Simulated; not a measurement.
# NaNF6 (built on the sites of a database entry of NaSbF6): relaxing the cell for a phonon run

Wanted: the relaxed cell of NaNF6 (built on the sites of a database entry of NaSbF6).

Main program and level: unnamed code; DFT PBEsol, scalar-relativistic, plane waves, PAW.

The structure was built from a prototype and need not be the compound's stable phase.

### Step 1. The structure

Symmetry: Fm-3m, No. 225, cubic system. The conventional cell has a = 7.503 Å, b = 7.503 Å, c = 7.503 Å, α = 90.00°, β = 90.00°, γ = 90.00°. Nearest to Na lie 6 F at 2.12 Å. Nearest to N lie 6 F at 1.63 Å. F has 1 N at 1.63 Å and 1 Na at 2.12 Å nearest. Farther neighbours and most contacts between anions are not listed.

As a file:

```cif
data_structure
_symmetry_space_group_name_H-M 'P 1'
_symmetry_Int_Tables_number 1
_cell_length_a 5.3054
_cell_length_b 5.3054
_cell_length_c 5.3054
_cell_angle_alpha 60.000
_cell_angle_beta 60.000
_cell_angle_gamma 60.000
_cell_volume 105.59
loop_
_atom_site_label
_atom_site_type_symbol
_atom_site_fract_x
_atom_site_fract_y
_atom_site_fract_z
_atom_site_occupancy
Na1 Na 0.50000 0.50000 0.50000 1
N2 N 0.00000 0.00000 0.00000 1
F3 F 0.78300 0.21700 0.21700 1
F4 F 0.21700 0.78300 0.21700 1
F5 F 0.21700 0.78300 0.78300 1
F6 F 0.78300 0.21700 0.78300 1
F7 F 0.21700 0.21700 0.78300 1
F8 F 0.78300 0.78300 0.21700 1
```

### Step 2. Probe on a coarse mesh

First a cheap look: the gap decides the mesh and the occupations, the pressure tells how far the cell has to move.

input.yaml

```yaml
crystal:
  lattice:
    - [0.0, 3.75147, 3.75147]
    - [3.75147, 0.0, 3.75147]
    - [3.75147, 3.75147, 0.0]
  atoms:
    - { symbol: Na, position: [0.5, 0.5, 0.5] }
    - { symbol: "N", position: [0.0, 0.0, 0.0] }
    - { symbol: F, position: [0.783, 0.217, 0.217] }
    - { symbol: F, position: [0.217, 0.783, 0.217] }
    - { symbol: F, position: [0.217, 0.783, 0.783] }
    - { symbol: F, position: [0.783, 0.217, 0.783] }
    - { symbol: F, position: [0.217, 0.217, 0.783] }
    - { symbol: F, position: [0.783, 0.783, 0.217] }
kpoints:
  mp_grid: { grid: [4, 4, 4] }
hamiltonian:
  xc: pbesol
scf:
  occupations: { method: gaussian, width: 0.1 }
output:
  forces: true
  stress: true
  eigenvalues: true
```

Command:

```
dft run input.yaml --threads 8 --pin off --max-ram 14336MiB --backend cpu --events-out ev --progress --plain --runs-dir out
```

Numbers of over 12 decimals in the logs are rounded to 6 here.

The program printed:

```text
Engine: dft, aarch64-unknown-linux-gnu
Pseudopotentials: kind: paw
Pseudopotential: Na, paw, valence charge 9, recommended cutoff 420 eV (normal), Na.paw
Pseudopotential: N, paw, valence charge 5, recommended cutoff 420 eV (normal), N.paw
Pseudopotential: F, paw, valence charge 7, recommended cutoff 420 eV (normal), F.paw
Functional definition: PBEsol
  exchange = pbesol_x
[...]
k-point 0: bands = [... 24 lower, -2.4716, -1.5779, -1.5779, -1.5779, -0.8383, 3.0519, 3.0519, 3.0519, ... 1 higher]
  k-point 1: bands = [... 24 lower, -2.4121, -1.6906, -1.6906, -1.6455, -0.5070, 2.8923, 3.1679, 3.1679, ... 1 higher]
  k-point 2: bands = [... 24 lower, -2.3396, -1.8008, -1.8008, -1.7257, -0.2034, 2.7144, 3.2786, 3.2786, ... 1 higher]
  k-point 7: bands = [... 24 lower, -2.6146, -2.0261, -1.7783, -1.7783, -0.1339, 3.1038, 3.2457, 3.2457, ... 1 higher]
[key lines of the parts left out:]
SCF converged after 7 iterations
Free energy (F): -6644.973917 eV
Fermi energy:    -1.193156 eV
P = ⅓ Tr σ = -3.9112 GPa (-39.112 kbar)
```

It took 0.93 s on 8 threads of Arm Neoverse V2, shared host; peak memory 0.39 GiB; 2.6 s of CPU time.

A gap read on the k-mesh alone can miss the band edges.

This step gave:

| Item | Value |
| --- | --- |
| pressure | -3.911 GPa |
| volume per atom | 13.20 Å³ |
| gap on the k-mesh | 0.7396 eV |
| direct gap on mesh | 0.7396 eV |

The coarse mesh shows a gap of 0.74 eV and a pressure of -3.9 GPa.

### Step 3. Rough relaxation

The start is far from rest, so a relaxation with loose tolerances brings it close first.

Changes to input.yaml since step 2:

```diff
@@ -15,3 +15,3 @@
 kpoints:
-  mp_grid: { grid: [4, 4, 4] }
+  mp_grid: { grid: [6, 6, 6] }
 hamiltonian:
@@ -24 +24,6 @@
   eigenvalues: true
+relax:
+  adjacent_minimum: "off"
+  f_tol: 0.05
+  max_steps: 80
+  cell: { stress_tol: 0.5 }
```

The program printed:

```text
[...]
Crystal: 8 atoms, lattice volume = 105.593 Å³
Basis set: ecut = 420 eV, 2085 PW (Γ), exchange–correlation on 72×72×72 points (8 copies of the dense FFT grid, shifted against one another)
Bands: 36, of which v1, the nominal top of the filled ones, is band 28 counted from 1 (27 counted from 0)
Symmetry: 48 space group operations
[...]
k-points: 16 of 216
[...]
- { symbol: N, position: [-4.858935037441999e-19, -1.078358445112593e-18, 6.954237878866802e-19] }
    - { symbol: F, position: [0.798965, 0.201035, 0.201035] }
    - { symbol: F, position: [0.201035, 0.798965, 0.201035] }
    - { symbol: F, position: [0.201035, 0.798965, 0.798965] }
    - { symbol: F, position: [0.798965, 0.201035, 0.798965] }
    - { symbol: F, position: [0.201035, 0.201035, 0.798965] }
    - { symbol: F, position: [0.798965, 0.798965, 0.201035] }
[key lines of the parts left out:]
SCF converged after 6 iterations
Free energy (F): -6645.592976 eV
Fermi energy:    -0.871856 eV
P = ⅓ Tr σ = 0.3895 GPa (3.895 kbar)
```

It took 5.1 s on 8 threads; peak memory 0.5 GiB; 32 s of CPU time.

The steps of the relaxation:

```csv
step,energy less that of the first step (eV),largest force component (eV/Å),pressure (GPa),volume (Å³)
1,0.0000,1.9687,-3.91,105.59
2,-0.3608,1.1999,-1.61,105.93
3,-0.5515,0.2806,1.86,110.53
4,-0.5509,0.0590,-0.35,113.17
5,-0.5534,0.0016,-0.01,112.80
6*,-0.6095,0.0008,0.85,112.80
7,-0.6050,0.0014,0.29,115.20
8*,-0.6191,0.0004,0.39,115.20
```

Relaxation steps marked * repeat the geometry before them on a plane-wave basis chosen anew for their cell, so energy and pressure can jump there.

Forces are held to the 48 operations that the run works with; a distortion that breaks them can't arise in this run.

```csv
"conventional cell, symmetrised",before,after,change
a (Å),7.503,7.724,+2.9 %
b (Å),7.503,7.724,+2.9 %
c (Å),7.503,7.724,+2.9 %
volume (Å³/atom),13.20,14.40,+9.1 %
```

The atoms that moved most (Å, as changes of fractional coordinates times the final cell):

```csv
atom,dx,dy,dz,length
F3,-0.123,0.000,0.000,0.123
F4,0.000,-0.123,0.000,0.123
F7,0.000,0.000,-0.123,0.123
F5,0.123,0.000,0.000,0.123
F6,0.000,0.123,0.000,0.123
F8,0.000,0.000,0.123,0.123
```

Numbers from this step:

* pressure: 0.3895 GPa
* gap on the k-mesh: 1.880 eV
* volume per atom: 14.40 Å³
* direct gap on mesh: 1.880 eV

In this step the volume went from 13.20 to 14.40 Å³/atom.

### Step 4. Relaxation

Harmonic phonons are second derivatives at a point where the forces vanish, and they are wanted at zero stress, so atoms and cell are relaxed first.

input.yaml

```yaml
crystal:
  lattice:
    - [0.0, 3.8619349226, 3.8619349226]
    - [3.8619349226, 0.0, 3.8619349226]
    - [3.8619349226, 3.8619349226, 0.0]
  atoms:
    - { symbol: Na, position: [0.5, 0.5, 0.5] }
    - { symbol: "N", position: [0.0, 0.0, 0.0] }
    - { symbol: F, position: [0.7989653217, 0.2010346783, 0.2010346783] }
    - { symbol: F, position: [0.2010346783, 0.7989653217, 0.2010346783] }
    - { symbol: F, position: [0.2010346783, 0.7989653217, 0.7989653217] }
    - { symbol: F, position: [0.7989653217, 0.2010346783, 0.7989653217] }
    - { symbol: F, position: [0.2010346783, 0.2010346783, 0.7989653217] }
    - { symbol: F, position: [0.7989653217, 0.7989653217, 0.2010346783] }
kpoints:
  mp_grid: { grid: [6, 6, 6] }
hamiltonian:
  xc: pbesol
scf:
  occupations: { method: gaussian, width: 0.02 }
output:
  forces: true
  stress: true
  eigenvalues: true
  write_density: true
  write_potential: true
  elf: true
  volumetric_format: npy
relax:
  adjacent_minimum: "off"
  f_tol: 0.005
  max_steps: 80
  cell: { stress_tol: 0.05 }
```

The program printed:

```text
[...]
Crystal: 8 atoms, lattice volume = 115.198 Å³
Basis set: ecut = 420 eV, 2229 PW (Γ), exchange–correlation on 80×80×80 points (8 copies of the dense FFT grid, shifted against one another)
Bands: 36, of which v1, the nominal top of the filled ones, is band 28 counted from 1 (27 counted from 0)
Symmetry: 48 space group operations
[...]
k-points: 16 of 216
[...]
SCF iter   1: F=—  HF=-6645.601377 eV  |F-HF|=—  |Δ(HF+E_count)|=         —  Δρ=9.00e-3  dr2=3.48e-2  ethr=1.77e-3  ⟨swp⟩=6.1  Hψ=2252  notcnv=0
[...]
SCF iter   7: F=-6645.592976 eV  HF=-6645.592976 eV  |F-HF|=4.82e-8  |Δ(HF+E_count)|=   1.38e-6  Δρ=4.32e-6  dr2=3.74e-8  ethr=1.79e-10  ⟨swp⟩=10.4  Hψ=3804  notcnv=0
SCF 1 converged in 7 iterations: F = -6645.592976 eV  dr2 = 3.74e-8
[...]
relax step   1: F+E_penalty+E_count = -6645.59297596 eV  Δ(F+E_penalty+E_count) = +0.000e0 eV  max|allowed force component| = 3.993e-4 eV/Å  Δτ_max = 0.0000 Å  P = +0.389 GPa  Ω = 115.198 Å³  (7 SCF iters, dr2 threshold 1.00e-7 eV, accepted)
Crystal: 8 atoms, lattice volume = 115.771 Å³
[...]
SCF iter   5: F=-6645.591289 eV  HF=-6645.591289 eV  |F-HF|=7.99e-8  |Δ(HF+E_count)|=   1.36e-6  Δρ=1.77e-5  dr2=3.58e-7  ethr=6.77e-10  ⟨swp⟩=6.6  Hψ=3646  notcnv=0
SCF 2 converged in 5 iterations: F = -6645.591289 eV  dr2 = 3.58e-7
relax step   2: F+E_penalty+E_count = -6645.59128922 eV  Δ(F+E_penalty+E_count) = +1.687e-3 eV  max|allowed force component| = 5.658e-3 eV/Å  Δτ_max = 0.0020 Å  P = +0.224 GPa  Ω = 115.771 Å³  energy of the carried Pulay correction = -2.818e-3 eV  (5 SCF iters, dr2 threshold 3.79e-7 eV, accepted)
Crystal: 8 atoms, lattice volume = 116.739 Å³
Basis set: ecut = 420 eV, 2277 PW (Γ), exchange–correlation on 80×80×80 points (8 copies of the dense FFT grid, shifted against one another)
[...]
SCF iter   6: F=-6645.587302 eV  HF=-6645.587302 eV  |F-HF|=3.94e-8  |Δ(HF+E_count)|=   1.79e-7  Δρ=1.10e-5  dr2=1.13e-7  ethr=2.24e-10  ⟨swp⟩=5.6  Hψ=3463  notcnv=0
SCF 3 converged in 6 iterations: F = -6645.587302 eV  dr2 = 1.13e-7
relax step   3: F+E_penalty+E_count = -6645.58730160 eV  Δ(F+E_penalty+E_count) = +3.988e-3 eV  max|allowed force component| = 3.683e-3 eV/Å  Δτ_max = 0.0038 Å  P = -0.011 GPa  Ω = 116.739 Å³  energy of the carried Pulay correction = -7.550e-3 eV  (6 SCF iters, dr2 threshold 1.25e-7 eV, accepted)
[...]
relax step   4: F+E_penalty+E_count = -6645.59430297 eV  Δ(F+E_penalty+E_count) = -7.001e-3 eV  max|allowed force component| = 3.084e-3 eV/Å  Δτ_max = 0.0000 Å  P = +0.121 GPa  Ω = 116.739 Å³  stress off target by 1.21e-1 GPa  SCF on the basis re-selected at this cell (its energy is not comparable with the rows above)  (7 SCF iters)
[...]
relax step   5: F+E_penalty+E_count = -6645.59188080 eV  Δ(F+E_penalty+E_count) = +2.422e-3 eV  max|allowed force component| = 4.576e-4 eV/Å  Δτ_max = 0.0021 Å  P = +0.027 GPa  Ω = 117.273 Å³  energy of the carried Pulay correction = -2.690e-3 eV  (6 SCF iters, dr2 threshold 3.66e-8 eV, accepted)
[...]
relax step   6: F+E_penalty+E_count = -6645.59569903 eV  Δ(F+E_penalty+E_count) = -3.818e-3 eV  max|allowed force component| = 3.056e-4 eV/Å  Δτ_max = 0.0000 Å  P = +0.050 GPa  Ω = 117.273 Å³  stress off target by 5.01e-2 GPa  SCF on the basis re-selected at this cell (its energy is not comparable with the rows above)  (7 SCF iters)
[...]
relax step   7: F+E_penalty+E_count = -6645.59426446 eV  Δ(F+E_penalty+E_count) = +1.435e-3 eV  max|allowed force component| = 2.283e-4 eV/Å  Δτ_max = 0.0012 Å  P = +0.001 GPa  Ω = 117.575 Å³  energy of the carried Pulay correction = -1.483e-3 eV  (7 SCF iters, dr2 threshold 6.29e-9 eV, accepted)
[...]
SCF iter   6: F=-6645.595447 eV  HF=-6645.595447 eV  |F-HF|=3.17e-10  |Δ(HF+E_count)|=   1.47e-8  Δρ=2.14e-7  dr2=7.01e-11  ethr=1.00e-12  ⟨swp⟩=5.0  Hψ=2292  notcnv=0
SCF 8 converged in 6 iterations: F = -6645.595447 eV  dr2 = 7.01e-11
relax step   8: F+E_penalty+E_count = -6645.59544669 eV  Δ(F+E_penalty+E_count) = -1.182e-3 eV  max|allowed force component| = 3.422e-4 eV/Å  Δτ_max = 0.0000 Å  P = +0.006 GPa  Ω = 117.575 Å³  stress off target by 6.49e-3 GPa  SCF on the basis re-selected at this cell (its energy is not comparable with the rows above)  (6 SCF iters)
[...]
SCF converged after 6 iterations
Free energy (F): -6645.595447 eV
[...]
Internal energy: -6645.595447 eV  (E = F + TS)
E sigma→0 (E₀):  -6645.595447 eV
Fermi energy:    -1.001578 eV
[...]
--- Forces (eV/Å), atoms counted from 1 ---
  atom   1  Na     0.00000000     0.00000000     0.00000000
  atom   2  N      0.00000000     0.00000000     0.00000000
  atom   3  F      0.00034215     0.00000000     0.00000000
  atom   4  F      0.00000000     0.00034215    -0.00000000
  atom   5  F     -0.00034215    -0.00000000    -0.00000000
  atom   6  F     -0.00000000    -0.00034215    -0.00000000
  atom   7  F      0.00000000     0.00000000     0.00034215
  atom   8  F     -0.00000000    -0.00000000    -0.00034215
  max |Σ_I F_I| component: 4.88e-18 eV/Å
--- Stress (GPa, compression-positive) ---
        0.006487      -0.000000      -0.000000
       -0.000000       0.006487      -0.000000
       -0.000000      -0.000000       0.006487
  P = ⅓ Tr σ = 0.0065 GPa (0.065 kbar)
--- Band table (eV; the first three rows and the last of 16) ---
  k-point 0: bands = [... 24 lower, -2.9917, -1.9408, -1.9408, -1.9408, -0.0626, 3.6983, 3.6983, 3.6983, ... 4 higher]
  k-point 1: bands = [... 24 lower, -2.9760, -1.9739, -1.9739, -1.9596, 0.0698, 3.6039, 3.7580, 3.7580, ... 4 higher]
  k-point 2: bands = [... 24 lower, -2.9431, -2.0373, -2.0373, -1.9988, 0.3337, 3.4077, 3.8761, 3.8761, ... 4 higher]
  k-point 15: bands = [... 24 lower, -3.0694, -2.1779, -2.1149, -1.9991, 0.5453, 3.7505, 3.8463, 3.8951, ... 4 higher]
--- Relaxed structure (5 steps of the walk, 5 accepted, 3 SCFs on fresh bases) ---
[...]
cell:  # Å, volume = 117.5752 Å³
    - [0, 3.888319, 3.888319]
    - [3.888319, 0, 3.888319]
    - [3.888319, 3.888319, 0]
  atoms:
    - { symbol: Na, position: [0.5, 0.5, 0.5] }
    - { symbol: N, position: [1.0527774880482504e-19, 0, 0] }
    - { symbol: F, position: [0.800137, 0.199863, 0.199863] }
    - { symbol: F, position: [0.199863, 0.800137, 0.199863] }
    - { symbol: F, position: [0.199863, 0.800137, 0.800137] }
    - { symbol: F, position: [0.800137, 0.199863, 0.800137] }
    - { symbol: F, position: [0.199863, 0.199863, 0.800137] }
    - { symbol: F, position: [0.800137, 0.800137, 0.199863] }
```

It took 6 s on 8 threads; peak memory 0.52 GiB.

The steps of the relaxation:

```csv
step,energy less that of the first step (eV),largest force component (eV/Å),pressure (GPa),volume (Å³)
1,0.0000,0.0004,0.39,115.20
2,0.0017,0.0057,0.22,115.77
3,0.0057,0.0037,-0.01,116.74
4*,-0.0013,0.0031,0.12,116.74
5,0.0011,0.0005,0.03,117.27
6*,-0.0027,0.0003,0.05,117.27
7,-0.0013,0.0002,0.00,117.58
8*,-0.0025,0.0003,0.01,117.58
```

Relaxation steps marked * repeat the geometry before them on a plane-wave basis chosen anew for their cell, so energy and pressure can jump there.

The run keeps the 48 symmetry operations that it works with, so distortions that break them were not tested.

```csv
"conventional cell, symmetrised",before,after,change
a (Å),7.724,7.777,+0.7 %
b (Å),7.724,7.777,+0.7 %
c (Å),7.724,7.777,+0.7 %
volume (Å³/atom),14.40,14.70,+2.1 %
```

The relaxed structure:

```cif
data_structure
_symmetry_space_group_name_H-M 'P 1'
_symmetry_Int_Tables_number 1
_cell_length_a 5.4989
_cell_length_b 5.4989
_cell_length_c 5.4989
_cell_angle_alpha 60.000
_cell_angle_beta 60.000
_cell_angle_gamma 60.000
_cell_volume 117.58
loop_
_atom_site_label
_atom_site_type_symbol
_atom_site_fract_x
_atom_site_fract_y
_atom_site_fract_z
_atom_site_occupancy
Na1 Na 0.50000 0.50000 0.50000 1
N2 N 0.00000 0.00000 0.00000 1
F3 F 0.80014 0.19986 0.19986 1
F4 F 0.19986 0.80014 0.19986 1
F5 F 0.19986 0.80014 0.80014 1
F6 F 0.80014 0.19986 0.80014 1
F7 F 0.19986 0.19986 0.80014 1
F8 F 0.80014 0.80014 0.19986 1
```

This step gave:

* pressure: 0.006487 GPa
* gap on the k-mesh: 1.878 eV
* volume per atom: 14.70 Å³
* direct gap on mesh: 1.878 eV

Valence density in the ac plane of the conventional cell at fractional y = 0.000, with atoms of Na and N and F within 0.2 Å of it. It is the smooth field of the valence electrons, not physical close to the nuclei.

Ten steps, logarithmic in the rise over the least value, from '0' (0 e/Å³) to '9' (18 e/Å³), each cell a mean:
```
6546874114897202687545
5324542001453001355334
5421210000110000121135
8631000000111000000157
8731000002443100000258
6520000014786300000136
3200000025897310000012
1000001114675211000000
2100023322453223310002
7510257643554357631037
9721368855665579841159
9720268754565468741148
5300135533453245420014
1000012113554212100001
1100000015786310000001
4310000025887310000024
8630000013665200000147
9731000001232000000258
7521100000010000011146
5322331000221000233224
5435763103775102576435
6557984115997213688556
```
Columns run along a (7.8 Å), rows up along c (7.8 Å), edges of the conventional cell, whose origin can differ from the input's. Atoms in or near the plane, at fractional coordinates: Na at (0.50, 0.00), Na at (0.00, 0.50), N at (0.00, 0.00), N at (0.50, 0.50), F at (0.20, 0.00), F at (0.70, 0.50), F at (0.80, 0.00), F at (0.30, 0.50), F at (0.00, 0.20), F at (0.50, 0.70), F at (0.50, 0.30), F at (0.00, 0.80).

(Continued in part 2 of 2.)

[Logs are printed without paths, hosts, clocks, repeated set-up lines and the standing remarks that a program may print on its own settings, such as how far it seeks lower states.]

[Hosts, paths, dates, database ids (printed as entryN), source tags and the programs' standing remarks are cut or masked in the printed files.]
